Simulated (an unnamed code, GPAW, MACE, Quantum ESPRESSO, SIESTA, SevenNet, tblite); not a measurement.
## Running random packing of 32SiO2-39SiC-29C (mol %) (83 atoms) with GPAW

Aim: run random packing of 32SiO2-39SiC-29C (mol %) (83 atoms) in GPAW and see how near its forces come to a plane-wave reference.

Calculated with GPAW 26.7.0; the method is named at each step.

### 1. Starting point

The cell holds 83 atoms: 29 Si, 26 O and 28 C. Its edges and angles: a = 9.666 Å, b = 9.666 Å, c = 9.666 Å, α = 90.0°, β = 90.0°, γ = 90.0°. 83 atoms (29 Si, 26 O, 28 C) packed at random in a cube at 2.88 g/cm³ and pushed apart as soft spheres, cations and anions kept from their own kind; a start for melting by ab initio MD, not an equilibrated structure. Then every atom was moved at random, 0.02 Å r.m.s. a Cartesian component.

The yardstick, on the same geometry:

```
method                 : Kohn-Sham DFT, PBE, SSSP efficiency 1.3.0 pseudopotentials, plane waves (Quantum ESPRESSO 7.5); sssp-pbe-1.3.0-efficiency, cutoffs 60/480 Ry, Γ point
r.m.s. force component : 1.504 eV/Å
longest force          : 6.372 eV/Å
pressure               : 6.511 GPa
time                   : 2.2 min on 4 MPI ranks of Arm Neoverse V1, shared host
CPU time               : 8.8 min
```

### 2. PBE, LCAO dzp, h 0.18 Å

Method: Kohn-Sham DFT, PBE, PAW, atomic orbitals (dzp).

Input file run.py:

```python
import numpy as np
from ase.io import read
from gpaw import GPAW, FermiDirac

atoms = read("structure.xyz")
atoms.calc = GPAW(
    mode="lcao",
    basis="dzp",
    h=0.18,
    xc="PBE",
    kpts={"size": (1, 1, 1), "gamma": True},
    occupations=FermiDirac(0.05),
    maxiter=200,
    symmetry={"point_group": False},
    txt="gpaw.txt",
)
energy = atoms.get_potential_energy(force_consistent=True)
forces = atoms.get_forces()
print(f"energy {energy:.6f} eV")
print("forces (eV/A)")
for i, (a, f) in enumerate(zip(atoms, forces)):
    print(f"{i:4d} {a.symbol:2s} {f[0]:10.5f} {f[1]:10.5f} {f[2]:10.5f}")
print(f"Fermi level {atoms.calc.get_fermi_level():.4f} eV")
for k in range(len(atoms.calc.get_ibz_k_points())):
    for s in range(atoms.calc.get_number_of_spins()):
        e = atoms.calc.get_eigenvalues(kpt=k, spin=s)
        n = np.searchsorted(e, atoms.calc.get_fermi_level())
        print(f"k {k} spin {s} levels about the Fermi level:", np.round(e[max(n - 6, 0):n], 4).tolist(), "|", np.round(e[n:n + 6], 4).tolist())
```

Input file structure.xyz:

```xyz
83
Lattice="9.66570 0.00000 0.00000 0.00000 9.66570 0.00000 0.00000 0.00000 9.66570" Properties=species:S:1:pos:R:3 pbc="T T T"
Si 6.75391 5.35286 8.53559
Si 0.67844 4.93898 2.13312
Si 4.44207 8.98137 4.23812
Si 8.65660 5.39839 6.85685
Si 9.19363 9.25964 6.12158
Si 8.31047 5.50133 0.85696
Si 4.24044 4.71734 7.54824
Si 9.35930 7.45747 1.96194
Si 7.81192 1.60199 6.64179
Si 5.98316 7.04871 6.51932
Si 6.25081 9.24524 2.57891
Si 9.40801 3.02227 5.48065
Si 7.05490 2.87468 8.63389
Si 1.24881 4.38813 6.94877
Si 1.17332 6.46645 3.97715
Si 4.26750 2.39371 4.65374
Si 0.93168 0.18297 2.87342
Si 1.86538 1.82943 5.20595
Si 0.55355 1.71982 7.41978
Si 3.15769 1.13939 2.39294
Si 9.01945 0.85967 9.53589
Si 1.13910 7.48077 6.26115
Si 3.61459 7.80486 6.40304
Si 9.15255 2.85660 3.02759
Si 0.07298 8.23846 8.90965
Si 6.06368 5.21445 3.40484
Si 2.61602 3.53629 2.87255
Si 3.21066 4.79921 5.33295
Si 8.30670 0.15678 3.84801
O 6.27613 6.56881 4.87190
O 7.77103 8.25673 4.38571
O 1.96185 3.88551 4.44777
O 6.08823 5.45165 0.90674
O 1.25006 6.63734 7.80148
O 0.70502 8.48793 0.85938
O 4.69096 7.66326 8.81415
O 3.54528 8.50504 2.18696
O 6.58969 8.30622 0.68230
O 0.82690 6.07557 0.85483
O 2.44233 8.12750 4.49793
O 3.67026 5.88409 3.89982
O 5.48248 0.75905 4.35314
O 3.25347 0.65031 4.10232
O 8.99548 6.47873 3.29359
O 7.07993 3.77175 2.43344
O 8.67777 3.96332 8.17245
O 7.86972 3.36434 4.63809
O 0.76688 0.00918 7.68839
O 1.46928 1.88568 2.78662
O 4.16843 3.00594 6.38342
O 4.08018 2.13477 1.28786
O 8.05646 7.69148 8.80951
O 6.20876 1.84325 0.60536
O 3.31302 9.36026 9.41623
O 5.57856 8.76418 6.56301
C 6.93321 1.86219 3.57979
[... 23 atom lines left out ...]
C 6.56833 6.91880 1.08633
C 1.74698 0.23749 0.79945
C 5.52849 1.74099 6.47244
C 5.26433 4.44390 0.34584
```

The run is started by

```sh
$ OMP_NUM_THREADS=1 python run.py > output.txt
```

Output:

```text
energy -401.907920 eV
forces (eV/A)
   0 Si   -0.50735   -0.24013   -0.67836
   1 Si    1.41234   -2.80168    1.14119
   2 Si    0.69020   -2.52389    0.52901
   3 Si   -0.83149   -0.73771   -1.10473
   4 Si    0.07159   -0.24864   -0.49006
   5 Si   -1.75980   -0.33140   -0.23189
   6 Si   -0.40743    0.08855    1.52662
   7 Si   -0.94245    2.11322   -0.43754
   8 Si   -1.69180   -0.94099    0.72317
   9 Si   -0.23610   -0.31991    4.52984
  10 Si   -0.37839    1.14864   -2.86225
  11 Si    0.12517   -0.78754    0.47655
  12 Si    0.65271   -0.04143    0.78778
  13 Si    0.19009   -0.71767    1.82074
  14 Si    0.60093    0.46604    0.14080
  15 Si    1.82433    0.07201    0.84431
  16 Si   -2.63889   -3.16748    2.03488
  17 Si   -0.56092   -1.43542    1.75822
  18 Si    0.93863    3.40238    1.48365
  19 Si    1.63130   -1.77735   -2.27790
  20 Si   -2.13013    1.50279    0.49070
  21 Si   -0.77102   -0.01189   -1.37106
  22 Si    0.16270   -0.05954    0.27594
  23 Si   -2.57472    0.80567   -1.47397
[...]
75 C     0.41039    0.32227   -1.06867
  76 C    -1.38930   -0.44567   -3.97365
  77 C    -2.48316    1.37858   -0.39290
  78 C    -1.22805    3.21877   -0.21382
  79 C     0.26670    2.93744    1.98981
  80 C     0.69523    3.58875    0.91195
  81 C    -0.29967   -0.05341    0.90421
  82 C    -0.25225   -0.26985    0.31759
Fermi level 7.5261 eV
k 0 spin 0 levels about the Fermi level: [7.1752, 7.2685, 7.2943, 7.3318, 7.4464, 7.5059] | [7.559, 7.6066, 7.6753, 7.7079, 7.7367, 7.7643]
```

gpaw.txt:

```text
Input parameters:
  mode=LCAO(),
  basis={'default': 'dzp'},
  h=0.18,
  kpts=MonkhorstPack(size=(1, 1, 1), gamma=True),
  maxiter=200,
  occupations=Occupations(name='fermi-dirac', width=0.05, fixmagmom=False),
  symmetry=Symmetry(point_group=False),
  xc=XC(name='PBE')
Unit cell  # Å
| periodic |        x |        y |        z |  lengths |    angles |
|----------|----------|----------|----------|----------|-----------|
|      yes | 9.665700 | 0.000000 | 0.000000 | 9.665700 | 90.000000 |
|      yes | 0.000000 | 9.665700 | 0.000000 | 9.665700 | 90.000000 |
|      yes | 0.000000 | 0.000000 | 9.665700 | 9.665700 | 90.000000 |
Number of symmetries: 1
Symmetry operations  # r_c * U_cc + t_c -> r_c
|   | kind |            matrix            |
|---|------|------------------------------|
| 0 |  E   |  1, 0, 0,  0, 1, 0,  0, 0, 1 |
BZ-sampling:
  Number of BZ points: 1
  Number of IBZ points: 1
  Monkhorst-Pack size: [1, 1, 1]
  Monkhorst-Pack shift: [0, 0, 0]
[... lines left out ...]
  Fermi-Dirac:
[... lines left out ...]
    Stencil: 6*3+1=19 point O(h^6) finite-difference Laplacian
xc functional:
  name: PBE with 2 nearest neighbor stencil
interpolation: tri-quintic # 5. degree polynomial
convergence criteria:
- Maximum [total energy] change in last 3 cyles: 0.0005 eV / valence electron
- Maximum integral of absolute [dens]ity change: 0.0001 electrons / valence electron
- Maximum integral of absolute [eigenst]ate change: 4e-08 eV^2 / valence electron
maximum number of iterations: 200
SCF iterations
|iter     |      energy | eigst |  dens |
|---------|-------------|-------|-------|
|iter:   1| -415.479142 |      c|       |
|iter:   2| -410.865945 |      c| -0.98 |
|iter:   3| -421.386706 |      c| -1.03 |
|iter:   4| -405.950273 |      c| -1.06 |
[...]
|iter:   9| -401.878485 |      c| -1.89 |
|iter:  10| -401.807796 |      c| -2.08 |
|iter:  11| -401.809757c|      c| -2.31 |
|iter:  12| -401.770631c|      c| -2.36 |
|iter:  13| -401.767215c|      c| -2.73 |
[...]
|iter:  19| -401.764336c|      c| -3.77 |
|iter:  20| -401.764172c|      c| -3.93 |
|iter:  21| -401.764250c|      c| -4.02c|
Converged in 21 steps
Energy contributions relative to reference atoms: (reference = -310539.730319)
Energy contributions:
  Kinetic:         489.511212
  Coulomb:        -400.309741
  Zero:              6.885302
  External:          0.000000
  Xc:             -497.707354
  Entropy:          -0.287339
  Spinorbit:         0.000000
  ----------------------------
  Free energy:    -401.907920
  Extrapolated:   -401.764250
dipole moment: (10.602279, -60.374173, 52.739737)  # |e|*Ang
Fermi level: 7.526
Eigenvalues  # (at kpt = [0.000, 0.000, 0.000])
| band index |      eig [eV] | occ [0-2] |
|------------|---------------|-----------|
|          0 |       -18.292 |     2.000 |
|        ... |               |           |
|        184 |         7.115 |     1.999 |
|        185 |         7.123 |     1.999 |
[...]
|        199 |         7.900 |     0.001 |
|        ... |               |           |
|        234 |        10.182 |     0.000 |
Gap: 0.053 eV
Transition (v -> c):
  (s=0, k=0, n=191, [0.00, 0.00, 0.00]) -> (s=0, k=0, n=192, [0.00, 0.00, 0.00])
No difference between direct/indirect transitions
```

Banners, paths, timers and routine set-up lines are dropped from the logs unmarked, and long logs keep their key lines alone; longer cuts are marked.

Compared with the plane-wave run:

| Quantity | Value |
| --- | --- |
| r.m.s. force component | 1.556 eV/Å |
| r.m.s. difference of force components | 261.1 meV/Å |
| longest difference of force vectors | 918.2 meV/Å |
| force difference over r.m.s. force | 17.36 % |
| slope of forces against the reference's | 1.02 |
| correlation of force components | 0.986 |

Length of the force difference by element (eV/Å):

```csv
element,atoms,mean,most
C,28,0.28,0.68
O,26,0.48,0.78
Si,29,0.42,0.92
```

Local excerpt of 11 atoms (numbers count through the whole input) about C61, which bears the longest force; x, y, z are measured from there.

```csv
atom,x,y,z,distance (Å),Fx,Fy,Fz (eV/Å)
C61,0.00,0.00,0.00,0.00,4.87,1.70,-3.30
O36,1.43,0.07,-0.70,1.59,-4.96,-1.67,1.86
O54,0.05,1.77,-0.10,1.77,-2.14,-1.19,-0.68
C70,-1.36,0.02,1.77,2.24,2.82,-2.06,1.72
C71,-0.87,-1.71,-1.43,2.39,0.22,-0.02,0.61
O37,0.28,0.91,2.33,2.52,1.98,-0.05,0.82
C68,1.62,0.02,2.24,2.76,-2.93,-1.17,1.88
O34,-2.01,-0.96,-1.72,2.81,0.73,0.61,1.16
C75,0.25,-1.38,2.48,2.85,1.35,0.53,-0.44
O35,-2.56,0.89,1.01,2.89,0.19,0.28,-2.52
C81,-1.52,2.31,0.95,2.92,0.70,3.59,0.91
```

Atoms are counted from 1 here, from 0 in the log.

Forces lie 17 % from the reference's.

### 3. PBE, LCAO szp(dzp), h 0.18 Å

Method: Kohn-Sham DFT, PBE, PAW, atomic orbitals (szp(dzp)).

Edit run.py of step 2 so:

```diff
@@ -7,3 +7,3 @@
     mode="lcao",
-    basis="dzp",
+    basis="szp(dzp)",
     h=0.18,
```

structure.xyz is that of step 2.

Output:

```text
energy -381.907084 eV
forces (eV/A)
   0 Si   -0.54220    0.05914   -0.66104
   1 Si    1.50541   -2.94178    1.17460
   2 Si    0.24655   -2.76738    0.54141
   3 Si   -0.89120   -0.59949   -1.12110
   4 Si    0.05488   -0.35298   -0.51741
   5 Si   -2.04274   -0.56914   -0.18900
[...]
80 C     0.74695    3.59037    0.78897
  81 C    -0.45824   -0.13920    0.95850
  82 C    -0.92524   -1.15985   -0.07687
Fermi level 7.5237 eV
k 0 spin 0 levels about the Fermi level: [7.1761, 7.2782, 7.2978, 7.3426, 7.4419, 7.5112] | [7.5503, 7.598, 7.6731, 7.7105, 7.7522, 7.7675]
```

gpaw.txt:

```text
Input parameters:
  mode=LCAO(),
  basis={'default': 'szp(dzp)'},
  h=0.18,
  kpts=MonkhorstPack(size=(1, 1, 1), gamma=True),
  maxiter=200,
  occupations=Occupations(name='fermi-dirac', width=0.05, fixmagmom=False),
[... lines left out ...]
  Fermi-Dirac:
[... lines left out ...]
convergence criteria:
- Maximum [total energy] change in last 3 cyles: 0.0005 eV / valence electron
[... lines left out ...]
Converged in 21 steps
[... lines left out ...]
  Free energy:    -381.907084
[... lines left out ...]
Fermi level: 7.524
[... lines left out ...]
|        ... |               |           |
|        234 |        10.177 |     0.000 |
Gap: 0.039 eV
Transition (v -> c):
  (s=0, k=0, n=191, [0.00, 0.00, 0.00]) -> (s=0, k=0, n=192, [0.00, 0.00, 0.00])
No difference between direct/indirect transitions
```

Compared with the plane-wave run:

```
r.m.s. force component                  : 1.525 eV/Å
r.m.s. difference of force components   : 561.3 meV/Å
longest difference of force vectors     : 2295 meV/Å
force difference over r.m.s. force      : 37.31 %
slope of forces against the reference's : 0.9441
correlation of force components         : 0.9314
```

This is a coarse setting, run to see what it loses.

Against the first run (17 %), the force difference from the reference is 37 %, with 747 basis functions against 1079: the smaller basis costs accuracy.

### 4. revPBE, LCAO dzp, h 0.18 Å

Method: Kohn-Sham DFT, revPBE, PAW, atomic orbitals (dzp).

Edit run.py of step 3 so:

```diff
@@ -7,5 +7,5 @@
     mode="lcao",
-    basis="szp(dzp)",
+    basis="dzp",
     h=0.18,
-    xc="PBE",
+    xc="revPBE",
     kpts={"size": (1, 1, 1), "gamma": True},
```

structure.xyz is that of step 3.

Output:

```text
energy -374.002850 eV
forces (eV/A)
   0 Si   -0.51183   -0.25765   -0.72279
   1 Si    1.41373   -2.87613    1.20074
   2 Si    0.71368   -2.61081    0.52468
   3 Si   -0.83757   -0.71342   -1.13341
   4 Si    0.06747   -0.22763   -0.49885
   5 Si   -1.75611   -0.33061   -0.25677
   6 Si   -0.40319    0.12333    1.54073
   7 Si   -0.94011    2.14904   -0.45014
   8 Si   -1.67643   -0.96588    0.74525
   9 Si   -0.24368   -0.37865    4.60822
  10 Si   -0.36162    1.17284   -2.86424
  11 Si    0.18333   -0.81326    0.50139
  12 Si    0.65831   -0.04456    0.77148
  13 Si    0.19585   -0.74575    1.80075
  14 Si    0.60177    0.46846    0.14671
  15 Si    1.79223    0.11456    0.80460
  16 Si   -2.70546   -3.21600    2.05121
  17 Si   -0.59505   -1.43568    1.80159
  18 Si    0.93025    3.48249    1.45965
  19 Si    1.63810   -1.78851   -2.28340
  20 Si   -2.14259    1.52548    0.47520
  21 Si   -0.77963   -0.01728   -1.43196
  22 Si    0.15034   -0.06575    0.27460
  23 Si   -2.55353    0.79863   -1.48793
[...]
75 C     0.40701    0.27256   -1.04649
  76 C    -1.44714   -0.44023   -4.04524
  77 C    -2.59729    1.49121   -0.34866
  78 C    -1.25827    3.24814   -0.21561
  79 C     0.33471    2.93413    2.04406
  80 C     0.69945    3.62904    0.89856
  81 C    -0.27240   -0.06780    0.89969
  82 C    -0.29515   -0.34447    0.25809
Fermi level 7.6186 eV
k 0 spin 0 levels about the Fermi level: [7.2638, 7.359, 7.3851, 7.4242, 7.5384, 7.5977] | [7.6506, 7.7021, 7.7692, 7.8019, 7.8265, 7.858]
```

gpaw.txt:

```text
Input parameters:
  mode=LCAO(),
  basis={'default': 'dzp'},
  h=0.18,
  kpts=MonkhorstPack(size=(1, 1, 1), gamma=True),
  maxiter=200,
  occupations=Occupations(name='fermi-dirac', width=0.05, fixmagmom=False),
  symmetry=Symmetry(point_group=False),
  xc=XC(name='revPBE')
Unit cell  # Å
| periodic |        x |        y |        z |  lengths |    angles |
[... lines left out ...]
  Fermi-Dirac:
[... lines left out ...]
convergence criteria:
- Maximum [total energy] change in last 3 cyles: 0.0005 eV / valence electron
[... lines left out ...]
Converged in 22 steps
[... lines left out ...]
  Free energy:    -374.002850
  Extrapolated:   -373.860330
dipole moment: (10.599287, -60.368969, 52.769738)  # |e|*Ang
Fermi level: 7.619
Eigenvalues  # (at kpt = [0.000, 0.000, 0.000])
| band index |      eig [eV] | occ [0-2] |
|------------|---------------|-----------|
|          0 |       -18.269 |     2.000 |
|        ... |               |           |
|        184 |         7.203 |     2.000 |
|        185 |         7.211 |     1.999 |
[...]
|        199 |         7.995 |     0.001 |
|        ... |               |           |
|        234 |        10.289 |     0.000 |
Gap: 0.053 eV
Transition (v -> c):
  (s=0, k=0, n=191, [0.00, 0.00, 0.00]) -> (s=0, k=0, n=192, [0.00, 0.00, 0.00])
No difference between direct/indirect transitions
```

Against the reference:

- r.m.s. force component: 1.569 eV/Å
- r.m.s. difference of force components: 290.9 meV/Å
- longest difference of force vectors: 1013 meV/Å
- force difference over r.m.s. force: 19.33 %
- slope of forces against the reference's: 1.025
- correlation of force components: 0.9829

Against the first run (17 %), the force difference from the reference is 19 %; the model has changed, so this is no error of the program alone.

(Continued in part 2 of 2.)

[Also dropped from logs without a mark: logging warnings of Python, and SIESTA's first energy breakdown and zero terms.]

[Logs are printed without paths, hosts, clocks, repeated set-up lines and the standing remarks that a program may print on its own settings, such as how far it seeks lower states.]

[Hosts, paths, dates, database ids (printed as entryN), source tags and the programs' standing remarks are cut or masked in the printed files.]
